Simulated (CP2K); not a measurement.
Consider chlorooxirane at its PBE geometry (Å).

```xyz
7

Cl    1.8216   -1.1099   -0.1453
C     0.6385    0.2072    0.0237
C    -0.7963   -0.0701   -0.1030
O    -0.1608    0.2102    1.1887
H     1.0846    1.1599   -0.2655
H    -1.4740    0.7087   -0.4615
H    -1.1135   -1.1061   -0.2370
```

Method: CP2K XAS_TDP, all-electron GAPW, PBEh(45%), aug-pc-1, TDA, no relativity.

Question: Where do the C K-edge lines lie, and how strong are they?

Leading lines: C2 284.86 eV and C3 284.13 eV. The leading line of an atom is its first one with 35 % of the strongest within 2.5 eV of its lowest line over the strength cut. 

The first six lines of each atom with a strength over 0.0015:

| atom | energy (eV) | states | strength, one atom |
| --- | --- | --- | --- |
| C2 (bonded to C, Cl, O and H) | 284.86 | 1 | 0.0594 |
|  | 286.21 | 1 | 0.0562 |
|  | 286.97 | 1 | 0.0166 |
|  | 287.38 | 1 | 0.0089 |
|  | 289.21 | 1 | 0.0093 |
|  | 289.37 | 1 | 0.0029 |
| C3 (bonded to C, O and 2 H) | 284.13 | 1 | 0.0524 |
|  | 285.55 | 1 | 0.0108 |
|  | 285.87 | 1 | 0.0196 |
|  | 286.24 | 1 | 0.0085 |
|  | 286.61 | 1 | 0.0130 |
|  | 286.95 | 1 | 0.0027 |

Lines are vertical, at one geometry, with no vibrational structure. Without a correction of the core level, line positions, and the gaps between valence and Rydberg lines, follow the share of exact exchange. At this level such K lines come out 3 to 6 eV under measured ones. These values hold no scalar relativity, about 0.1 eV for C 1s. Rydberg lines, and the discretised continuum above threshold, depend on the basis and the box.

The run (CP2K, core-level spectrum, PBEh(45%), all-electron, C2H3ClO, 7 atoms, basis aug-pc-1) took 38 s on 2 threads of Arm Neoverse V2, shared host.

[Banner, clock and machine lines of the logs are left out without a mark of their own.]

[Logs are printed without paths, hosts, clocks, repeated set-up lines and the standing remarks that a program may print on its own settings, such as how far it seeks lower states.]

[Hosts, paths, dates, database ids (printed as entryN), source tags and the programs' standing remarks are cut or masked in the printed files.]
